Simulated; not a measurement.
# What TiSeS monolayer, Janus distorts into

Which phase does TiSeS monolayer, Janus fall into along its unstable mode, and how much energy does it gain?

Program: an electronic-structure code. Level of theory: DFT LDA, scalar-relativistic, plane waves, PAW. Results are calculated unless marked as measured.

## 1. Set-up

The cell holds 3 atoms: 1 Ti, 1 S and 1 Se. Its edges and angles: a = 3.372 Å, b = 3.372 Å, c = 30.000 Å, α = 90.0°, β = 90.0°, γ = 120.0°. Vacuum lies along c.

Coordinates:

```cif
data_structure
_symmetry_space_group_name_H-M 'P 1'
_symmetry_Int_Tables_number 1
_cell_length_a 3.3720
_cell_length_b 3.3720
_cell_length_c 30.0000
_cell_angle_alpha 90.000
_cell_angle_beta 90.000
_cell_angle_gamma 120.000
_cell_volume 295.41
loop_
_atom_site_label
_atom_site_type_symbol
_atom_site_fract_x
_atom_site_fract_y
_atom_site_fract_z
_atom_site_occupancy
Ti1 Ti 0.00000 0.00000 0.33531 1
S2 S 0.33333 0.66667 0.37996 1
Se3 Se 0.66667 0.33333 0.28140 1
```

## 2. Phonons on a q mesh

The cell comes from relaxations at this level that are not shown. Stability and thermal properties need the whole zone. Linear response on a 6×6×1 q mesh gives force constants as far as a supercell of that size would.

input.yaml reads:

```yaml
crystal:
  lattice:
    - [3.3719743376, 0.0, 0.0]
    - [-1.6859871688, 2.9202154373, 0.0]
    - [0.0, 0.0, 30.0]
  atoms:
    - { symbol: Ti, position: [0.0, 0.0, 0.3353054908] }
    - { symbol: S, position: [0.3333333333, 0.6666666667, 0.3799585079] }
    - { symbol: Se, position: [0.6666666667, 0.3333333333, 0.281402668] }
  periodic: [true, true, false]
kpoints:
  mp_grid: { grid: [18, 18, 1] }
hamiltonian:
  xc: lda
scf:
  occupations: { method: methfessel_paxton, width: 0.15 }
output:
  eigenvalues: true
phonons:
  method: dfpt
  qmesh: [6, 6, 1]
  temperatures: { t_max: 1000, t_step: 50 }
  qpath:
    path:
      - [0.0, 0.0, 0.0]
      - [0.5, 0.0, 0.0]
      - [0.33333333, 0.33333333, 0.0]
      - [0.0, 0.0, 0.0]
    npoints: 10
```

On the command line:

```
dft run input.yaml --threads 8 --pin off --max-ram 14336MiB --backend cpu --events-out ev --progress --plain --runs-dir out
```

Numbers of over 12 decimals in the logs are rounded to 6 here.

Log:

```text
Engine: dft, aarch64-unknown-linux-gnu
Pseudopotentials: kind: paw
Pseudopotential: Ti, paw, valence charge 12, recommended cutoff 420 eV (normal), Ti.paw
Pseudopotential: S, paw, valence charge 6, recommended cutoff 420 eV (normal), S.paw
Pseudopotential: Se, paw, valence charge 16, recommended cutoff 420 eV (normal), Se.paw
Functional definition: SPW92
  exchange = slater_x
  correlation = pw_c
Crystal: 3 atoms, lattice volume = 295.407 Å³
Basis set: ecut = 420 eV, 5825 PW (Γ), exchange–correlation on 48×48×432 points (8 copies of the dense FFT grid, shifted against one another)
Bands: 21, of which v1, the nominal top of the filled ones, is band 17 counted from 1 (16 counted from 0)
Symmetry: 6 space group operations
k-points: 37 of 324 (time reversal used)
Non-local potential: Ti, projectors of the file, l = 0: 3, l = 1: 2, l = 2: 3, l = 3: 1
Non-local potential: S, projectors of the file, l = 0: 2, l = 1: 2, l = 2: 2
Non-local potential: Se, projectors of the file, l = 0: 2, l = 1: 2, l = 2: 3, l = 3: 1
PAW form: soft (Blöchl's): semilocal exchange-correlation on the pseudo side does not see the compensation charge
PAW frozen core: Ti, regenerated for the run's functional, and the local potential with it (the file was generated under x = pbe(κ = 0.804, μ = 0.219515), c = pbe(β = 0.066725))
PAW frozen core: S, regenerated for the run's functional, and the local potential with it (the file was generated under x = pbe(κ = 0.804, μ = 0.219515), c = pbe(β = 0.066725))
PAW frozen core: Se, regenerated for the run's functional, and the local potential with it (the file was generated under x = pbe(κ = 0.804, μ = 0.219515), c = pbe(β = 0.066725))
PAW one-centre angular grid: Ti, 590 points (default); XC on 64 Gauss nodes
PAW one-centre angular grid: S, 110 points (default); XC on 64 Gauss nodes
PAW one-centre angular grid: Se, 590 points (default); XC on 64 Gauss nodes
Initial density: superposition of atomic densities (neutral atoms: chi_scale 0, normalization atom), corrected by the library's trained network
Initial wavefunctions: pseudopotential atomic-orbital guess
Functional: x = slater, c = lda
SCF iter   1: F=—  HF=-8706.755802 eV  |F-HF|=—  |Δ(HF+E_count)|=         —  Δρ=3.95e-3  dr2=3.03e-1  ethr=1.77e-3  ⟨swp⟩=10.5  Hψ=5163  notcnv=0
preconditioner: auto → LDOS  [metal: Δε(μ)=0.053 eV  Ē_g=7.064 eV  σ=0.150 eV  W_gap=0.29  n_scr=18 (ndim 8)  ℏωp=8.6 eV  f_vac=0.775  D(μ)=0.93/eV (n_scr^D=6)  β→1.0]
SCF iter   2: F=—  HF=-8706.755353 eV  |F-HF|=—  |Δ(HF+E_count)|=   4.49e-4  S|Δr|=    0.00e0  Δρ=3.15e-3  dr2=3.21e-1  ethr=8.92e-4  ⟨swp⟩=2.3  Hψ=1296  notcnv=0
SCF iter   3: F=—  HF=-8706.730781 eV  |F-HF|=—  |Δ(HF+E_count)|=   2.46e-2  S|Δr|=    0.00e0  Δρ=1.13e-3  dr2=1.41e-2  ethr=8.92e-4  ⟨swp⟩=2.2  Hψ=1072  notcnv=0
SCF iter   4: F=—  HF=-8706.729272 eV  |F-HF|=—  |Δ(HF+E_count)|=   1.51e-3  S|Δr|=    0.00e0  Δρ=2.26e-4  dr2=1.38e-4  ethr=4.15e-5  ⟨swp⟩=2.5  Hψ=1277  notcnv=0
SCF iter   5: F=—  HF=-8706.729342 eV  |F-HF|=—  |Δ(HF+E_count)|=   7.05e-5  S|Δr|=    0.00e0  Δρ=6.23e-5  dr2=2.43e-5  ethr=4.07e-7  ⟨swp⟩=3.5  Hψ=1718  notcnv=0
SCF iter   6: F=—  HF=-8706.729342 eV  |F-HF|=—  |Δ(HF+E_count)|=   2.15e-7  S|Δr|=    0.00e0  Δρ=1.83e-5  dr2=1.03e-6  ethr=7.16e-8  ⟨swp⟩=2.9  Hψ=1341  notcnv=0
SCF iter   7: F=—  HF=-8706.729340 eV  |F-HF|=—  |Δ(HF+E_count)|=   2.40e-6  S|Δr|=    0.00e0  Δρ=7.81e-6  dr2=2.56e-7  ethr=3.03e-9  ⟨swp⟩=3.5  Hψ=1710  notcnv=0
SCF iter   8: F=—  HF=-8706.729340 eV  |F-HF|=—  |Δ(HF+E_count)|=   1.12e-7  S|Δr|=    0.00e0  Δρ=2.32e-6  dr2=2.55e-8  ethr=7.54e-10  ⟨swp⟩=2.8  Hψ=1204  notcnv=0
SCF iter   9: F=—  HF=-8706.729340 eV  |F-HF|=—  |Δ(HF+E_count)|=   4.10e-8  S|Δr|=    0.00e0  Δρ=4.78e-7  dr2=1.02e-9  ethr=7.51e-11  ⟨swp⟩=2.5  Hψ=1224  notcnv=0
SCF iter  10: F=—  HF=-8706.729340 eV  |F-HF|=—  |Δ(HF+E_count)|=   3.88e-9  S|Δr|=    0.00e0  Δρ=1.08e-7  dr2=4.17e-11  ethr=2.99e-12  ⟨swp⟩=3.6  Hψ=1679  notcnv=0
SCF iter  11: F=-8706.729340 eV  HF=-8706.729340 eV  |F-HF|=5.02e-10  |Δ(HF+E_count)|=   1.04e-9  S|Δr|=    0.00e0  Δρ=2.74e-8  dr2=1.56e-12  ethr=1.00e-12  ⟨swp⟩=12.7  Hψ=5518  notcnv=0
SCF 1 converged in 11 iterations: F = -8706.729340 eV  dr2 = 1.56e-12
  greatest PAW one-centre occupation: 1.000 electrons in one spin orbital (limit 2), on the Se atom at site 2 (counted from 0), in its partial waves of l = 2
phonons: the bands overlap, so this run is a metal and interpolates without the dipole-dipole term. If the crystal is really an insulator or semiconductor, its LO-TO splitting is missing
NSCF: frozen V_eff on 37 k-points
WARN: eigensolver did not converge in 37 slots of this pass, the one above among them; of largest residual over every band (k=6): 1 band(s) unlocked (lowest unlocked band 20, counted from 0; max residual 1.69e-1 eV among the unlocked bands, 1.69e-1 eV over every band); of lowest unlocked band (k=0): band 20
NSCF: frozen V_eff on 91 k-points
DFPT response loops at q = (0, 0, 0) (fractional): preconditioner auto → none (partly filled bands, converged f_vac=0.774); β = 0.50; Broyden in place of MSR1
NSCF: frozen V_eff on 342 k-points
DFPT response loops at q = (0, 0.166667, 0) (fractional): mixed as the last ones told, above
NSCF: frozen V_eff on 342 k-points
DFPT response loops at q = (0, 0.333333, 0) (fractional): mixed as the last ones told, above
NSCF: frozen V_eff on 182 k-points
DFPT response loops at q = (0, -0.5, 0) (fractional): mixed as the last ones told, above
NSCF: frozen V_eff on 648 k-points
DFPT response loops at q = (0.166667, 0.166667, 0) (fractional): mixed as the last ones told, above
NSCF: frozen V_eff on 648 k-points
DFPT response loops at q = (0.166667, 0.333333, 0) (fractional): mixed as the last ones told, above
NSCF: frozen V_eff on 342 k-points
DFPT response loops at q = (0.333333, 0.333333, 0) (fractional): mixed as the last ones told, above
SCF converged after 11 iterations
Stability not checked: this state was not tested for a lower state beside it, because cold or Methfessel-Paxton smearing, or corrected tetrahedra, fill the levels in a way that the test cannot read (fill_not_monotonic; see scf.lower_state_search)
Free energy (F): -8706.729340 eV
Harris-Foulkes:  -8706.729340 eV  (|F-HF|=5.02e-10)
Internal energy: -8706.729786 eV  (E = F + TS)
E sigma→0 (E₀):  -8706.729451 eV
Entropy (-TS):   0.000446 eV (0.149 meV/atom)
Fermi energy:    -5.592139 eV
--- Per-component energies (eV) ---
  E_band       = -1063.972798
  E_kinetic    = 500.872925
  E_local      = -68080.727771  (includes V_loc(G=0)·N_el)
  E_nonlocal   = -549.414260
  E_hartree    = 33668.589694
  E_xc         = -298.078160
  E_vxc        = -309.867851  (∫ρ·V_xc dr)
  E_paw        = -3393.784402  (= ΣΔE_a)
  E_vpaw       = 37.985252  (= ΣTr[D̂ρ^β])
  E_aug_tail   = -0.000475  (compensation charges beyond the density's cutoff)
  E_ewald      = 29443.116154
  E_core_change = 2.696510  (= ΣΔE_core)
  E_smearing   = 0.000446  (= −TS)
  E_closure    = -0.000000  (closes the sum)
  Σ components = -8706.729340   (vs F -8706.729340, Δ=0.00e0)
--- Band table (eV; the first three rows and the last of 37) ---
  k-point 0: bands = [... 13 lower, -8.2759, -7.3342, -5.1323, -5.1323, -5.0073, -5.0073, -4.6268, -1.7258]
  k-point 1: bands = [... 13 lower, -8.2651, -7.1979, -5.6075, -5.4578, -4.9201, -4.6939, -4.4517, -1.9274]
  k-point 2: bands = [... 13 lower, -8.2371, -6.9798, -6.3434, -5.8175, -4.9610, -4.3741, -4.2298, -2.3257]
  k-point 36: bands = [... 13 lower, -9.8451, -8.5055, -8.1422, -8.0006, -4.3508, -4.0539, -3.9768, -2.4117]
--- Phonons (Γ-DFPT): 6 representative perturbations + reference (Σ response iterations 37) ---
  ASR residual: 2.909e-5 → 0.000e0 eV/Å²; symmetrization residual: 2.334e-5 eV/Å²
  ASR residual per site (eV/Å²): 1.97e-5 8.32e-6 2.91e-5
  Γ frequencies (cm⁻¹): 0.00 0.00 0.00 134.94 134.94 240.84 240.84 250.44 377.39
--- Phonons (arbitrary-q DFPT): 7 irreducible q on the 6×6×1 mesh ---
  q = [0.0000, 0.0000, 0.0000] (star 1, of the zone-centre solve; hermiticity 3.03e-6, symmetrization 2.07e-12): -0.00 -0.00 0.00 134.94 134.94 240.84 240.84 250.44 377.39
  q = [0.0000, 0.1667, 0.0000] (star 6, 9 solved perturbations on 171 of 324 k-point pairs; hermiticity 1.96e-6, symmetrization 3.62e-9): 25.30 60.78 95.57 141.86 175.74 243.43 249.10 290.14 366.57
  q = [0.0000, 0.3333, 0.0000] (star 6, 9 solved perturbations on 171 of 324 k-point pairs; hermiticity 2.07e-6, symmetrization 4.13e-9): 76.84 101.71 124.22 155.79 214.90 237.48 240.28 311.20 359.13
  q = [0.0000, -0.5000, 0.0000] (star 3, 9 solved perturbations on 91 of 324 k-point pairs; hermiticity 1.21e-5, symmetrization 3.16e-6): -65.31 104.42 133.32 167.29 212.39 230.17 233.37 316.01 362.24
  q = [0.1667, 0.1667, 0.0000] (star 6, 6 solved perturbations in 1485 linear systems a pass and spin channel, the states on 324 of 324 k-point pairs; hermiticity 9.05e-7, symmetrization 2.61e-9): 61.44 98.33 144.06 167.78 211.01 235.37 268.18 321.13 355.50
  q = [0.1667, 0.3333, 0.0000] (star 12, 9 solved perturbations on 324 of 324 k-point pairs: no pair is spared here; hermiticity 5.23e-7, symmetrization 0.00e0): 94.86 133.70 164.10 188.79 214.80 232.17 284.83 313.91 355.19
  q = [0.3333, 0.3333, 0.0000] (star 2, 6 solved perturbations in 705 linear systems a pass and spin channel, the states on 171 of 324 k-point pairs; hermiticity 1.37e-6, symmetrization 6.60e-7): 99.10 150.01 165.00 211.80 214.53 227.45 311.27 313.26 343.37
  sum rule: each row above includes the acoustic sum rule's correction from the zone centre's row sums; it moved no ω² by more than (0.33 cm⁻¹)²
  mesh force constants: q→R imaginary residual 2.87e-18; ASR residual 2.909e-5 → 0.000e0 eV/Å²; symmetrization residual 5.329e-15 eV/Å²
  interpolated dispersion: 31 rows × 9 modes
  density of states and harmonic sums: on the 24×24×1 q-mesh, interpolated from the force constants of a 6×6×1 supercell (no non-analytic term)
  largest difference from the sums on the solved wave vectors: F 4.39e-2 eV, S 5.65e-5 and C_V 1.27e-5 eV/K
  zero-point energy: 0.114743 eV/cell   skipped modes (ω ≤ 0): 5, of them read as no rigid motion or as one in doubt: 2 (1.562e-2 modes/cell left out, lowest -65.31 cm⁻¹)   left out of the sums: 2.31e-3 of the cell's modes: C_V's classical limit lies that fraction below 3 k_B per atom; for a crystal, a wire or a layer, F and S can be off by more, and a phonons.interpolated_qmesh denser along its periods is the remedy for the sampling
```

Run time: 15 min. Hardware: 8 threads of Arm Neoverse V2, shared host; peak memory 4.3 GiB.

The column dr2 measures how far the density is from self-consistency, as an energy; F and HF (Harris–Foulkes) agree once it is small.

Numbers from this step:

| Property | Result |
| --- | --- |
| gap on the k-mesh | 0 eV |
| sum-rule residual before enforcement | 2.91e-5 eV/Å² |
| lowest frequency on the path | -65.31 cm⁻¹ |
| point group | 3m |
| highest frequency on the path or at a solved wavevector | 377.4 cm⁻¹ |
| area per atom | 3.282 Å² |
| highest optical mode at the zone centre (no LO-TO term) | 377.4 cm⁻¹ |
| lowest optical zone-centre mode | 134.9 cm⁻¹ |
| lowest mode on the q mesh (acoustic modes at Γ apart) | -65.31 cm⁻¹ |

Frequencies (cm⁻¹) solved at each irreducible wavevector; negative means imaginary. Frequencies by wavevector, by row:

```tsv
q in reciprocal lattice units	star	mode 1	mode 2	mode 3	mode 4	mode 5	mode 6	mode 7	mode 8	mode 9
0 0 0	1	0	0	0	134.9	134.9	240.8	240.8	250.4	377.4
0 0.1667 0	6	25.3	60.8	95.6	141.9	175.7	243.4	249.1	290.1	366.6
0 0.3333 0	6	76.8	101.7	124.2	155.8	214.9	237.5	240.3	311.2	359.1
0 -0.5 0	3	-65.3	104.4	133.3	167.3	212.4	230.2	233.4	316	362.2
0.1667 0.1667 0	6	61.4	98.3	144.1	167.8	211	235.4	268.2	321.1	355.5
0.1667 0.3333 0	12	94.9	133.7	164.1	188.8	214.8	232.2	284.8	313.9	355.2
0.3333 0.3333 0	2	99.1	150	165	211.8	214.5	227.4	311.3	313.3	343.4
```

Interpolated from a 6×6×1 q mesh. The phonon branches at the labelled points (cm⁻¹):

```tsv
point	branch 1	branch 2	branch 3	branch 4	branch 5	branch 6	branch 7	branch 8	branch 9
Γ	0	0	0	135	135	241	241	250	377
halfway	50	85	129	140	200	240	248	311	359
M	-65	104	133	167	212	230	233	316	362
halfway	100	138	164	191	210	230	282	313	353
K	99	150	165	212	214	227	311	313	343
halfway	61	98	144	168	211	235	268	321	356
Γ	0	0	0	135	135	241	241	250	377
```

The phonon branches as a text plot (rows in cm⁻¹):

```
    368 |***********  **********                      ***********
    350 |           **          **********************
    331 |                                         **
    313 |         ********************************  *****
    294 |       **                  *          ***       **
    276 |     **                   *              ****     **
    258 |*****  **              ***                   ***********
    239 |****************************        ********************
    221 |             **********     ***************
    202 |         ****          *********  *******  *****
    184 |       **                **              **     **
    165 |     **      ********************************     **
    147 | ************          ** ************     ************
    128 |***      *****************            ***    ***    ****
    110 |       **        *********               **
     91 |     **  ********         ***************  **   **
     73 |       **  ****       *                  **  *******
     55 |   ****  **    **                          **     **
     36 | ****  **                                    *****  ***
     18 | ******                                           *****
     -1 |***                                                 ****
    -19 |
    -38 |                 **  *
    -56 |                   **
         Γ                   M           K                      Γ
```

Symmetry leaves 7 wavevectors to solve. The lowest mode among them, the acoustic zeros apart, lies at q = (0, -0.5, 0) and is imaginary, 65.3i cm⁻¹, so the energy falls along it.

## 3. The mode frozen in, largest atomic shift 0 Å

The mode followed lies at q = (0, -0.5, 0) with frequency 65.3i cm⁻¹, the softest among the wavevectors solved. At small amplitude the distorted cell has space group no. 7 by a symmetry search on the positions. The undistorted cell that holds it gives the zero of energy on the same k mesh.

System of this step: TiSeS monolayer, Janus. The cell holds 6 atoms: 2 Ti, 2 S and 2 Se. Cell: a = 3.372 Å, b = 5.840 Å, c = 30.000 Å, α = 90.0°, β = 90.0°, γ = 90.0°. It derives from TiSeS. Vacuum lies along c.

input.yaml reads:

```yaml
crystal:
  lattice:
    - [3.3719743376, 0.0, 0.0]
    - [-1.0e-10, 5.8404308746, 0.0]
    - [0.0, 0.0, 30.0]
  atoms:
    - { symbol: Ti, position: [0.0, 0.0, 0.3353054908] }
    - { symbol: Ti, position: [0.5, 0.5, 0.3353054908] }
    - { symbol: S, position: [0.0, 0.3333333333, 0.3799585079] }
    - { symbol: S, position: [0.5, 0.8333333333, 0.3799585079] }
    - { symbol: Se, position: [0.5, 0.1666666667, 0.281402668] }
    - { symbol: Se, position: [0.0, 0.6666666667, 0.281402668] }
  periodic: [true, true, false]
kpoints:
  mp_grid: { grid: [10, 6, 1] }
hamiltonian:
  xc: lda
scf:
  occupations: { method: methfessel_paxton, width: 0.15 }
output:
  forces: true
  stress: true
  eigenvalues: true
```

Log:

```text
[...]
Crystal: 6 atoms, lattice volume = 590.813 Å³
Basis set: ecut = 420 eV, 11609 PW (Γ)
Bands: 41, of which v1, the nominal top of the filled ones, is band 34 counted from 1 (33 counted from 0)
Symmetry: 4 space group operations
[...]
k-points: 24 of 60 (time reversal used)
[...]
k-point 0: bands = [... 30 lower, -7.3291, -6.6173, -5.6659, -5.1340, -5.1295, -5.0000, -4.9998, -4.6274, ... 3 higher]
  k-point 1: bands = [... 30 lower, -7.0771, -6.6185, -5.9559, -5.6385, -5.6221, -4.9281, -4.5235, -4.3310, ... 3 higher]
  k-point 2: bands = [... 30 lower, -7.2079, -6.7278, -6.5913, -6.1251, -5.5030, -5.0585, -4.1356, -4.0826, ... 3 higher]
  k-point 23: bands = [... 30 lower, -7.6395, -7.6395, -6.6171, -6.6171, -5.6693, -5.6693, -4.0022, -4.0022, ... 3 higher]
[key lines of the parts left out:]
SCF converged after 8 iterations
Free energy (F): -17413.461546 eV
Fermi energy:    -5.626754 eV
P = ½ c Tr σ = 0.0862 N/m
```

The job ended after 6.6 s (8 threads; peak memory 1.5 GiB).

Numbers from this step:

```
energy from the undistorted cell : 0 meV/atom
```

## 4. The mode frozen in, largest atomic shift 0.04 Å

The atoms are moved along the unstable eigenvector, the largest shift by 0.04 Å, with the cell fixed.

input.yaml, the sections that differ from step 3:

```yaml
crystal:
  lattice:
    - [3.3719743376, 0.0, 0.0]
    - [-1.0e-10, 5.8404308746, 0.0]
    - [0.0, 0.0, 30.0]
  atoms:
    - { symbol: Ti, position: [0.0118624865, 0.0, 0.3353054908] }
    - { symbol: Ti, position: [0.4881375135, 0.5, 0.3353054908] }
    - { symbol: S, position: [0.0022707956, 0.3333333333, 0.3799585079] }
    - { symbol: S, position: [0.4977292044, 0.8333333333, 0.3799585079] }
    - { symbol: Se, position: [0.4936665819, 0.1666666667, 0.281402668] }
    - { symbol: Se, position: [0.0063334181, 0.6666666667, 0.281402668] }
  periodic: [true, true, false]
# kpoints, hamiltonian, scf, output: as in step 3
```

Log:

```text
[...]
Crystal: 6 atoms, lattice volume = 590.813 Å³
Basis set: ecut = 420 eV, 11609 PW (Γ)
Bands: 41, of which v1, the nominal top of the filled ones, is band 34 counted from 1 (33 counted from 0)
Symmetry: 2 space group operations
[...]
k-points: 24 of 60 (time reversal used)
[...]
k-point 0: bands = [... 30 lower, -7.3339, -6.6308, -5.7175, -5.1321, -5.1082, -5.0078, -4.9403, -4.6201, ... 3 higher]
  k-point 1: bands = [... 30 lower, -7.0855, -6.6296, -5.9558, -5.7761, -5.4919, -4.9014, -4.5078, -4.3435, ... 3 higher]
  k-point 2: bands = [... 30 lower, -7.2056, -6.7456, -6.5896, -6.1555, -5.4680, -5.0305, -4.1417, -4.1187, ... 3 higher]
  k-point 23: bands = [... 30 lower, -7.6412, -7.6412, -6.6223, -6.6223, -5.6674, -5.6674, -3.9954, -3.9954, ... 3 higher]
[key lines of the parts left out:]
SCF converged after 8 iterations
Free energy (F): -17413.461105 eV
Fermi energy:    -5.629006 eV
P = ½ c Tr σ = 0.1321 N/m
```

Wall time 6.5 s (8 threads); peak memory 1.5 GiB.

Numbers from this step:

```
energy from the undistorted cell : -0.106 meV/atom
```

The energy, extrapolated to zero smearing, is -0.11 meV/atom against the undistorted cell.

## 5. Energy along the mode, all amplitudes (two of the runs are shown above)

An imaginary frequency means negative curvature, so the energy should fall and then rise again as anharmonic terms take over.

Numbers from this step:

```
depth at the lowest point sampled  : 0.106 meV/atom
largest atomic shift at that point : 0.04 Å
```

Table of energy from the parent by largest atomic shift:

```tsv
largest atomic shift (Å)	energy from the parent (meV/atom)
0.0000	0
0.0400	-0.106
0.0800	2.53
0.1400	17.3
```

Displacement at unit largest shift by atom:

```tsv
atom	x (Å)	y (Å)	z (Å)	size
Ti1	1.00	0.00	0.00	1.00
Ti2	-1.00	0.00	0.00	1.00
S3	0.19	0.00	0.00	0.19
S4	-0.19	0.00	0.00	0.19
Se5	-0.53	0.00	0.00	0.53
Se6	0.53	0.00	0.00	0.53
```

The lowest of the steps tried is at 0.04 Å, 0.106 meV/atom below the parent; the bottom of the well need not coincide with a step.

(Part 1 of 3 ends here.)

[Logs are printed without paths, hosts, clocks, repeated set-up lines and the standing remarks that a program may print on its own settings, such as how far it seeks lower states.]

[Hosts, paths, dates, database ids (printed as entryN), source tags and the programs' standing remarks are cut or masked in the printed files.]
